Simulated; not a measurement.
# Calculated records

**The Cl-SiSi-Cl chair bilayer (AA) between two gates**

The cell holds 8 atoms: 4 Cl and 4 Si. Its edges and angles: a = 3.888 Å, b = 3.888 Å, c = 55.713 Å, α = 90.0°, β = 90.0°, γ = 120.0°. Regions: layer 1: Cl-SiSi-Cl chair, 4 atoms (2 Cl and 2 Si); layer 2: Cl-SiSi-Cl chair, 4 atoms (2 Cl and 2 Si). Vacuum lies along c.

```xyz
8
Lattice="3.8878 0.0000 0.0000 -1.9439 3.3669 0.0000 0.0000 0.0000 55.7133" Properties=species:S:1:pos:R:3
Cl    1.9439    1.1223   21.5500
Si    1.9439    1.1223   23.6137
Si    0.0000    2.2446   24.3464
Cl    0.0000    2.2446   26.4106
Cl    1.9439    1.1223   29.3028
Si    1.9439    1.1223   31.3669
Si    0.0000    2.2446   32.0996
Cl    0.0000    2.2446   34.1633
```

```
method                                   : plane-wave DFT, r2SCAN-D4, built-in PAW (and 2 further levels or steps)
program                                  : unnamed code
settings of one run                      : cutoff 500 eV, 24×24×1 k-mesh, smearing width 0.02585 eV, 2 layers, stack Cl-SiSi-Cl chair bilayer (AA), gates two, opposite, displacement field 0, PAW set soft 2, distance from the layer to a gate 4.5 Å
cost                                     : 9 runs, 14 min in all on 8 threads of Arm Neoverse V2, shared host (the runs of this entry)
notes                                    : The program’s warnings: xc potential rough in thin density.
gap with uncharged gates                 : 1.45 eV
electrostatic distance between the gates : 10.6 Å
geometric distance between the gates     : 21.6 Å
gap at 5.43 V/nm                         : 0.299 eV
```

The gap goes from 1.45 to 0.30 eV at 5.4 V/nm. The layers screen the field: the voltage is that of a vacuum gap 11.0 Å narrower than the real distance.

[Logs are printed without paths, hosts, clocks, repeated set-up lines and the standing remarks that a program may print on its own settings, such as how far it seeks lower states.]

[Hosts, paths, dates, database ids (printed as entryN), source tags and the programs' standing remarks are cut or masked in the printed files.]

[Maps of the electrostatic potential energy from the program leave out the sawtooth potential of an applied field or a dipole correction, so their vacuum need not be flat; planar profiles and work functions include it.]
